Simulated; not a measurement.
**linear As chain: one chain at several levels of theory**

How many channels does the linear As chain carry, and how sure is the answer?

Method: DFT PBE, plane waves, PAW; relaxation of a chain's period, in the first sound run; inputs show where later runs differ.

Most raw output is cut from this account.

## Step 1: Starting point

The cell holds 1 atom: 1 As. Cell: a = 7.500 Å, b = 7.500 Å, c = 2.213 Å, α = 90.0°, β = 90.0°, γ = 90.0°. Vacuum lies along a and b. The structure's axis is c.

## Step 2: Relaxation of atoms and period, level PBE, cutoff 420 eV

Band widths follow the bond lengths, so the chain is relaxed first. The atoms and the third cell vector are free; the box across stays fixed as vacuum. Moments are seeded so that a magnetic state can form if it lies lower. A Fermi-Dirac smearing is set since the result may be a metal. The pressure printed is a third of the stress's trace over the whole box, vacuum included; only the stress along the axis is relaxed.

File input.yaml:

```yaml
crystal:
  lattice:
    - [7.5, 0.0, 0.0]
    - [0.0, 7.5, 0.0]
    - [0.0, 0.0, 2.2134]
  atoms:
    - { symbol: As, position: [0.5, 0.5, 0.0], spin: 0.3 }
magnetization:
  spin_polarized: true
kpoints:
  mp_grid: { grid: [1, 1, 37] }
scf:
  occupations: { method: fermi_dirac, width: 0.05 }
hamiltonian:
  xc: pbe
relax:
  cell: { fix: [a, b, alpha, beta, gamma] }
  max_steps: 60
```

Started as:

```console
> dft run input.yaml --threads 4 --pin off --max-ram 8192MiB --backend cpu --events-out ev --progress --plain --runs-dir out
```

Wall time 5.6 s (4 threads of Arm Neoverse V2, shared host); peak memory 0.38 GiB; 20 s of CPU time.

Relaxation path:

| step | energy less that of the first step (eV) | largest force component (eV/Å) | pressure (GPa) | volume (Å³) |
| --- | --- | --- | --- | --- |
| 1 | 0.0000 | 0.0000 | 1.86 | 124.50 |
| 2 | -0.0880 | 0.0000 | 0.37 | 129.28 |
| 3 | -0.0912 | 0.0000 | 0.19 | 130.20 |
| 4 | -0.0918 | 0.0000 | 0.11 | 130.71 |
| 5 | -0.0919 | 0.0000 | 0.09 | 130.90 |
| 6* | -0.0921 | 0.0000 | 0.09 | 130.90 |

Relaxation steps marked * repeat the geometry before them on a plane-wave basis chosen anew for their cell, so energy and pressure can jump there.

| cell as run | before | after | change |
| --- | --- | --- | --- |
| c (Å) | 2.213 | 2.327 | +5.1 % |

Final coordinates:

```xyz
1
Lattice="7.5000 0.0000 0.0000 0.0000 7.5000 0.0000 0.0000 0.0000 2.3271" Properties=species:S:1:pos:R:3
As    3.7500    3.7500    0.0000
```

Numbers from this step:

- energy at zero smearing: -4855.0280 eV
- cell length along the wire: 2.327 Å

The cell's length comes to 2.327 Å with no moment.

## Step 3: The perfect wire, level PBE, k-mesh 1×1×35

This step: DFT PBE, plane waves, PAW; channels and complex bands of a perfect chain.

At the relaxed period the Bloch states of the perfect chain are found at each energy: those that move forward count the open channels, and those that decay describe how a disturbance dies away inside the wire itself. An energy step of 0.035 eV is under the 0.039 eV that the program asks for its thermal average at 300 K.

File input.yaml:

```yaml
crystal:
  lattice:
    - [7.5, 0.0, 0.0]
    - [0.0, 7.5, 0.0]
    - [0.0, 0.0, 2.3270618948]
  atoms:
    - { symbol: As, position: [0.5, 0.5, 0.0] }
kpoints:
  mp_grid: { grid: [1, 1, 35] }
  band_path: { path: ["Γ", Z], npoints: 60 }
scf:
  occupations: { method: fermi_dirac, width: 0.05 }
hamiltonian:
  xc: pbe
output:
  transmission:
    e_range: [-2, 2]
    de: 0.035
    kmesh: [1, 1]
    reduced_basis: true
    leads: [[0, 0]]
  dos: { projected: true, e_range: [-6, 4] }
  write_potential: true
  write_density: true
  volumetric_format: npy
  elf: true
```

Elapsed: 6.3 s, on 4 threads; peak memory 0.43 GiB.

Numbers from this step:

| Property | Result |
| --- | --- |
| energy at zero smearing | -4855.0360 eV |
| channels at the energy nearest the Fermi level, one spin | 3 |
| conductance of the lead as this run defines it | 3.000 G₀ |
| band gap | 0 eV |

The open channels of the lead, one spin stays at 3 for energy from -2 to 1.99 eV.

The slowest values at each energy, most degenerate partners merged, listed up to 1.5 1/Å. Im kz of the slowest decaying states against energy, zero at the Fermi level:

| energy (eV) | decay 1 (Å⁻¹) | decay 2 (Å⁻¹) | decay 3 (Å⁻¹) | decay 4 (Å⁻¹) |
| --- | --- | --- | --- | --- |
| -2.0000 | 1.23 | 1.39 | - | - |
| -1.7550 | 1.20 | 1.37 | 1.49 | - |
| -1.5100 | 1.17 | 1.35 | 1.46 | 1.48 |
| -1.2650 | 1.15 | 1.32 | 1.44 | 1.46 |
| -0.9850 | 1.11 | 1.29 | 1.42 | 1.44 |
| -0.7400 | 1.08 | 1.27 | 1.39 | 1.42 |
| -0.4950 | 1.05 | 1.24 | 1.37 | 1.39 |
| -0.2500 | 1.02 | 1.22 | 1.34 | 1.37 |
| -0.0050 | 0.988 | 1.19 | 1.32 | 1.35 |
| 0.2400 | 0.955 | 1.16 | 1.30 | 1.32 |
| 0.4850 | 0.920 | 1.13 | 1.27 | 1.30 |
| 0.7650 | 0.879 | 1.10 | 1.24 | 1.27 |
| 1.0100 | 0.841 | 1.07 | 1.21 | 1.25 |
| 1.2550 | 0.801 | 1.04 | 1.19 | 1.22 |
| 1.5000 | 0.759 | 1.01 | 1.16 | 1.19 |
| 1.7450 | 0.715 | 0.976 | 1.13 | 1.17 |

The electronic bands at the labelled points (eV, zero at the Fermi level):

| point | band 6 | band 7 | band 8 | band 9 | band 10 | band 11 | band 12 |
| --- | --- | --- | --- | --- | --- | --- | --- |
| Γ | -12.51 | -2.20 | -2.20 | 3.66 | 5.35 | 6.54 | 6.96 |
| halfway | -10.81 | -0.52 | -0.52 | 3.01 | 5.45 | 7.07 | 8.25 |
| Z | -6.07 | -5.11 | 2.79 | 2.79 | 7.66 | 7.66 | 10.46 |

Valence density in the ca plane at fractional y = 0.500, with atoms of As within 0.2 Å of it. It is the smooth field of the valence electrons, not physical close to the nuclei.

Values in e/Å³, 24 rows by 12 columns, each cell a mean:
```
 0  0  0  0  0  0  0  0  0  0  0  0
 0  0  0  0  0  0  0  0  0  0  0  0
 0  0  0  0  0  0  0  0  0  0  0  0
 0  0  0  0  0  0  0  0  0  0  0  0
 0  0  0  0  0  0  0  0  0  0  0  0
 0  0  0  0  0  0  0  0  0  0  0  0
 0  0  0  0  0  0  0  0  0  0  0  0
 0  0  0  0  0  0  0  0  0  0  0  0
 0  0  0  0  0  0  0  0  0  0  0  0
 2  2  1  1  0  0  0  0  0  1  1  2
14 11  5  2  1  1  0  1  1  2  5 11
31 24 11  3  1  1  1  1  1  3 11 24
20 16  7  2  1  1  1  1  1  2  7 16
 5  4  2  1  1  0  0  0  1  1  2  4
 1  1  1  0  0  0  0  0  0  0  1  1
 0  0  0  0  0  0  0  0  0  0  0  0
 0  0  0  0  0  0  0  0  0  0  0  0
 0  0  0  0  0  0  0  0  0  0  0  0
 0  0  0  0  0  0  0  0  0  0  0  0
 0  0  0  0  0  0  0  0  0  0  0  0
 0  0  0  0  0  0  0  0  0  0  0  0
 0  0  0  0  0  0  0  0  0  0  0  0
 0  0  0  0  0  0  0  0  0  0  0  0
 0  0  0  0  0  0  0  0  0  0  0  0
```
Columns run along c (2.3 Å), rows up along a (7.5 Å). Atoms in or near the plane, at fractional coordinates: As at (0.00, 0.50).

Electrostatic potential energy in the ca plane at fractional y = 0.500, with atoms of As within 0.2 Å of it. With pseudopotentials it is smooth inside the atoms' cores, unlike the true potential.

Ten even steps from '_' (-21 eV) to '@' (2 eV), each cell a mean:
```
@@@@@@@@@@@@@@@@@@@@@@@@
@@@@@@@@@@@@@@@@@@@@@@@@
@@@@@@@@@@@@@@@@@@@@@@@@
@@@@@@@@@@@@@@@@@@@@@@@@
@@@@@@@@@@@@@@@@@@@@@@@@
@@@@@@@@@@@@@@@@@@@@@@@@
@@@@@@@@@@@@@@@@@@@@@@@@
##%%%%%%%%@@@@@@%%%%%%%%
--==++**##%%%%%%##**++==
....__..==**##**==..__..
@@%%++____--++--____++%%
@@@@@@--__::==::__--@@@@
@@@@##..__--++--__..##@@
==--..__::++**++::__..--
....::==**##%%##**==::..
**####%%%%%%@@%%%%%%####
%%%%@@@@@@@@@@@@@@@@@@%%
@@@@@@@@@@@@@@@@@@@@@@@@
@@@@@@@@@@@@@@@@@@@@@@@@
@@@@@@@@@@@@@@@@@@@@@@@@
@@@@@@@@@@@@@@@@@@@@@@@@
@@@@@@@@@@@@@@@@@@@@@@@@
@@@@@@@@@@@@@@@@@@@@@@@@
@@@@@@@@@@@@@@@@@@@@@@@@
```
Columns run along c (2.3 Å; values clipped at the 3rd and 97th percentile), rows up along a (7.5 Å). Atoms in or near the plane, at fractional coordinates: As at (0.00, 0.50).

ELF in the ca plane at fractional y = 0.500, with atoms of As within 0.2 Å of it. It is the smooth field of the valence electrons, not physical close to the nuclei.

Ten even steps from '0' (0.00) to '9' (0.73), each cell a mean:
```
000000000000
000000000000
000000000000
111000000011
222111111122
554332223345
887643334678
999865456899
999886668899
888887778888
445787778754
433677777633
334777777743
677887778877
999887678899
999876567899
998754445789
665432223456
433221112233
111100000111
000000000000
000000000000
000000000000
000000000000
```
Columns run along c (2.3 Å), rows up along a (7.5 Å). Atoms in or near the plane, at fractional coordinates: As at (0.00, 0.50).

By hand: the program gives 4.1323 × 10^14 S/m² over the cell's cross-section of 56.25 Å² = 5.625 × 10^-19 m², so one cell conducts 2.324 × 10^-4 S. Divided by G0 = 2e²/h = 7.748 × 10^-5 S this is 3.00 G0, a resistance of 4.30 kΩ.

At the computed energy nearest the Fermi level there are 3 channels a spin, and the thermal average gives 3.00 G₀.

## Step 4: Relaxing the period

This step: DFT RPBE, plane waves, PAW; relaxation of a chain's period.

The relaxation is repeated under another functional. RPBE strengthens the exchange enhancement and tends to longer, weaker bonds than PBE.

File input.yaml:

```yaml
crystal:
  lattice:
    - [7.5, 0.0, 0.0]
    - [0.0, 7.5, 0.0]
    - [0.0, 0.0, 2.2134]
  atoms:
    - { symbol: As, position: [0.5, 0.5, 0.0], spin: 0.3 }
magnetization:
  spin_polarized: true
kpoints:
  mp_grid: { grid: [1, 1, 37] }
scf:
  occupations: { method: fermi_dirac, width: 0.05 }
hamiltonian:
  xc: rpbe
relax:
  cell: { fix: [a, b, alpha, beta, gamma] }
  max_steps: 60
```

Elapsed: 5.9 s, on 4 threads; peak memory 0.39 GiB; 21 s of CPU time.

The steps of the relaxation:

| step | energy less that of the first step (eV) | largest force component (eV/Å) | pressure (GPa) | volume (Å³) |
| --- | --- | --- | --- | --- |
| 1 | 0.0000 | 0.0000 | 2.06 | 124.50 |
| 2 | -0.1078 | 0.0000 | 0.42 | 129.79 |
| 3 | -0.1125 | 0.0000 | 0.24 | 130.86 |
| 4 | -0.1141 | 0.0000 | 0.12 | 131.90 |
| 5 | -0.1142 | 0.0000 | 0.08 | 132.19 |
| 6* | -0.1144 | 0.0000 | 0.09 | 132.19 |

Relaxation steps marked * repeat the geometry before them on a plane-wave basis chosen anew for their cell, so energy and pressure can jump there.

| cell as run | before | after | change |
| --- | --- | --- | --- |
| c (Å) | 2.213 | 2.350 | +6.2 % |

The relaxed structure:

```xyz
1
Lattice="7.5000 0.0000 0.0000 0.0000 7.5000 0.0000 0.0000 0.0000 2.3501" Properties=species:S:1:pos:R:3
As    3.7500    3.7500    0.0000
```

The cell's length comes to 2.350 Å, +1.0 % against the first run, with no moment.

The cell grew by 6.2 % in its periodic edges.

## Step 5: Bands of the perfect wire, level RPBE, k-mesh 1×1×35

This step: DFT RPBE, plane waves, PAW; channels and complex bands of a perfect chain.

The channels are counted again under RPBE, at the period that it gave.

File input.yaml:

```yaml
crystal:
  lattice:
    - [7.5, 0.0, 0.0]
    - [0.0, 7.5, 0.0]
    - [0.0, 0.0, 2.3501037745]
  atoms:
    - { symbol: As, position: [0.5, 0.5, 0.0] }
kpoints:
  mp_grid: { grid: [1, 1, 35] }
  band_path: { path: ["Γ", Z], npoints: 60 }
scf:
  occupations: { method: fermi_dirac, width: 0.05 }
hamiltonian:
  xc: rpbe
output:
  transmission:
    e_range: [-2, 2]
    de: 0.035
    kmesh: [1, 1]
    reduced_basis: true
    leads: [[0, 0]]
  dos: { projected: true, e_range: [-6, 4] }
```

It took 6.3 s on 4 threads; peak memory 0.44 GiB; 22 s of CPU time.

The open channels of the lead, one spin stays at 3 for energy from -2 to 1.99 eV.

At the computed energy nearest the Fermi level there are 3 channels a spin, and the thermal average gives 3.00 G₀.

## Step 6: Relaxation of atoms and period

This step: DFT LDA, plane waves, PAW; relaxation of a chain's period.

The relaxation is repeated under another functional. LDA has no gradient terms and tends to overbind, so it marks the short end of the likely bond lengths.

File input.yaml:

```yaml
crystal:
  lattice:
    - [7.5, 0.0, 0.0]
    - [0.0, 7.5, 0.0]
    - [0.0, 0.0, 2.2134]
  atoms:
    - { symbol: As, position: [0.5, 0.5, 0.0], spin: 0.3 }
magnetization:
  spin_polarized: true
kpoints:
  mp_grid: { grid: [1, 1, 37] }
scf:
  occupations: { method: fermi_dirac, width: 0.05 }
hamiltonian:
  xc: lda
relax:
  cell: { fix: [a, b, alpha, beta, gamma] }
  max_steps: 60
```

Run time: 4 s. Hardware: 4 threads; peak memory 0.36 GiB; 14 s of CPU time.

The steps of the relaxation:

| step | energy less that of the first step (eV) | largest force component (eV/Å) | pressure (GPa) | volume (Å³) |
| --- | --- | --- | --- | --- |
| 1 | 0.0000 | 0.0000 | 1.29 | 124.50 |
| 2 | -0.0411 | 0.0000 | 0.26 | 127.76 |
| 3 | -0.0423 | 0.0000 | 0.11 | 128.34 |
| 4 | -0.0423 | 0.0000 | 0.08 | 128.46 |
| 5* | -0.0424 | 0.0000 | 0.08 | 128.46 |

Relaxation steps marked * repeat the geometry before them on a plane-wave basis chosen anew for their cell, so energy and pressure can jump there.

| cell as run | before | after | change |
| --- | --- | --- | --- |
| c (Å) | 2.213 | 2.284 | +3.2 % |

The relaxed structure:

```xyz
1
Lattice="7.5000 0.0000 0.0000 0.0000 7.5000 0.0000 0.0000 0.0000 2.2837" Properties=species:S:1:pos:R:3
As    3.7500    3.7500    0.0000
```

The cell's length comes to 2.284 Å, -1.9 % against the first run, with no moment.

The cell grew by 3.2 % in its periodic edges.

## Step 7: Bands of the perfect wire, level LDA, k-mesh 1×1×36

This step: DFT LDA, plane waves, PAW; channels and complex bands of a perfect chain.

The channels are counted again under LDA, at the period that it gave.

File input.yaml:

```yaml
crystal:
  lattice:
    - [7.5, 0.0, 0.0]
    - [0.0, 7.5, 0.0]
    - [0.0, 0.0, 2.2836741261]
  atoms:
    - { symbol: As, position: [0.5, 0.5, 0.0] }
kpoints:
  mp_grid: { grid: [1, 1, 36] }
  band_path: { path: ["Γ", Z], npoints: 60 }
scf:
  occupations: { method: fermi_dirac, width: 0.05 }
hamiltonian:
  xc: lda
output:
  transmission:
    e_range: [-2, 2]
    de: 0.035
    kmesh: [1, 1]
    reduced_basis: true
    leads: [[0, 0]]
  dos: { projected: true, e_range: [-6, 4] }
```

The job ended after 6.3 s (4 threads; peak memory 0.42 GiB).

At the computed energy nearest the Fermi level there are 3 channels a spin, and the thermal average gives 3.00 G₀.

## Step 8: Relaxing the period

This step: DFT PBEsol, plane waves, PAW; relaxation of a chain's period.

The relaxation is repeated under another functional. PBEsol weakens PBE's gradient terms and usually lands between LDA and PBE.

File input.yaml:

```yaml
crystal:
  lattice:
    - [7.5, 0.0, 0.0]
    - [0.0, 7.5, 0.0]
    - [0.0, 0.0, 2.2134]
  atoms:
    - { symbol: As, position: [0.5, 0.5, 0.0], spin: 0.3 }
magnetization:
  spin_polarized: true
kpoints:
  mp_grid: { grid: [1, 1, 37] }
scf:
  occupations: { method: fermi_dirac, width: 0.05 }
hamiltonian:
  xc: pbesol
relax:
  cell: { fix: [a, b, alpha, beta, gamma] }
  max_steps: 60
```

Elapsed: 4.5 s, on 4 threads; peak memory 0.38 GiB; 16 s of CPU time.

Relaxation path:

| step | energy less that of the first step (eV) | largest force component (eV/Å) | pressure (GPa) | volume (Å³) |
| --- | --- | --- | --- | --- |
| 1 | 0.0000 | 0.0000 | 1.54 | 124.50 |
| 2 | -0.0596 | 0.0000 | 0.30 | 128.44 |
| 3 | -0.0612 | 0.0000 | 0.13 | 129.12 |
| 4 | -0.0613 | 0.0000 | 0.08 | 129.30 |
| 5* | -0.0615 | 0.0000 | 0.09 | 129.30 |

Relaxation steps marked * repeat the geometry before them on a plane-wave basis chosen anew for their cell, so energy and pressure can jump there.

| cell as run | before | after | change |
| --- | --- | --- | --- |
| c (Å) | 2.213 | 2.299 | +3.9 % |

Final coordinates:

```xyz
1
Lattice="7.5000 0.0000 0.0000 0.0000 7.5000 0.0000 0.0000 0.0000 2.2987" Properties=species:S:1:pos:R:3
As    3.7500    3.7500    0.0000
```

The cell's length comes to 2.299 Å, -1.2 % against the first run, with no moment.

The cell grew by 3.9 % in its periodic edges.

## Step 9: The wire at its relaxed period, level PBEsol, k-mesh 1×1×35

This step: DFT PBEsol, plane waves, PAW; channels and complex bands of a perfect chain.

The channels are counted again under PBEsol, at the period that it gave.

File input.yaml:

```yaml
crystal:
  lattice:
    - [7.5, 0.0, 0.0]
    - [0.0, 7.5, 0.0]
    - [0.0, 0.0, 2.2987171267]
  atoms:
    - { symbol: As, position: [0.5, 0.5, 0.0] }
kpoints:
  mp_grid: { grid: [1, 1, 35] }
  band_path: { path: ["Γ", Z], npoints: 60 }
scf:
  occupations: { method: fermi_dirac, width: 0.05 }
hamiltonian:
  xc: pbesol
output:
  transmission:
    e_range: [-2, 2]
    de: 0.035
    kmesh: [1, 1]
    reduced_basis: true
    leads: [[0, 0]]
  dos: { projected: true, e_range: [-6, 4] }
```

Run time: 6.1 s. Hardware: 4 threads; peak memory 0.42 GiB.

The open channels of the lead, one spin stays at 3 for energy from -2 to 1.99 eV.

At the computed energy nearest the Fermi level there are 3 channels a spin, and the thermal average gives 3.00 G₀.

## Step 10: The series together

Times are for 4 threads of Arm Neoverse V2, shared host. Results by setting:

| no. | level | conductance of the lead as this run defines it (G₀) | time | memory (GiB) |
| --- | --- | --- | --- | --- |
| 1 | PBE | 3.000 | 6.3 s | 0.43 |
| 2 | RPBE | 3.000 | 6.3 s | 0.44 |
| 3 | LDA | 3.000 | 6.3 s | 0.42 |
| 4 | PBEsol | 3.000 | 6.1 s | 0.42 |

The runs together. The open channels of the lead, PBE = RPBE = LDA = PBEsol stays at 3 for energy from -2 to 1.99 eV.

## Step 11: Relaxing the period, cutoff 1142.88 eV

This step: DFT PBE, plane waves, norm-conserving; relaxation of a chain's period.

The same functional on other atomic datasets tests how far the result hangs on the treatment of the cores. Against the first PBE run of this kind, the cutoff is 1142.88 eV against 420.

File input.yaml:

```yaml
crystal:
  lattice:
    - [7.5, 0.0, 0.0]
    - [0.0, 7.5, 0.0]
    - [0.0, 0.0, 2.2134]
  atoms:
    - { symbol: As, position: [0.5, 0.5, 0.0], spin: 0.3 }
magnetization:
  spin_polarized: true
kpoints:
  mp_grid: { grid: [1, 1, 37] }
scf:
  occupations: { method: fermi_dirac, width: 0.05 }
hamiltonian:
  xc: pbe
  pseudopotentials: { kind: nc, accuracy: standard }
relax:
  cell: { fix: [a, b, alpha, beta, gamma] }
  max_steps: 60
```

Elapsed: 25 s, on 4 threads; peak memory 0.77 GiB.

The cell's length comes to 2.330 Å, +0.1 % against the first run, with no moment.

## Step 12: The relaxed wire

This step: DFT PBE, plane waves, PAW; relaxation of a chain's period.

No moment formed, so a run without spin should agree; this checks it and saves time.

input.yaml, the sections that differ from step 11:

```yaml
crystal:
  lattice:
    - [7.5, 0.0, 0.0]
    - [0.0, 7.5, 0.0]
    - [0.0, 0.0, 2.2134]
  atoms:
    - { symbol: As, position: [0.5, 0.5, 0.0] }
hamiltonian:
  xc: pbe
# kpoints, scf, relax: as in step 11
# magnetization: removed
```

Run time: 2.2 s. Hardware: 4 threads; peak memory 0.36 GiB.

The cell's length comes to 2.327 Å, -0.0 % against the first run, with spin left out.

## Step 13: Comparing the runs

Times are for 4 threads of Arm Neoverse V2, shared host. The series side by side:

| no. | level | cell length along the wire (Å) | time | memory (GiB) |
| --- | --- | --- | --- | --- |
| 1 | PBE | 2.327 | 5.6 s | 0.38 |
| 2 | RPBE | 2.350 | 5.9 s | 0.39 |
| 3 | LDA | 2.284 | 4 s | 0.36 |
| 4 | PBEsol | 2.299 | 4.5 s | 0.38 |
| 5 | PBE, NC files | 2.330 | 25 s | 0.77 |
| 6 | PBE, no spin | 2.327 | 2.2 s | 0.36 |

[end of part 1 of 2]

[Logs are printed without paths, hosts, clocks, repeated set-up lines and the standing remarks that a program may print on its own settings, such as how far it seeks lower states.]

[Hosts, paths, dates, database ids (printed as entryN), source tags and the programs' standing remarks are cut or masked in the printed files.]
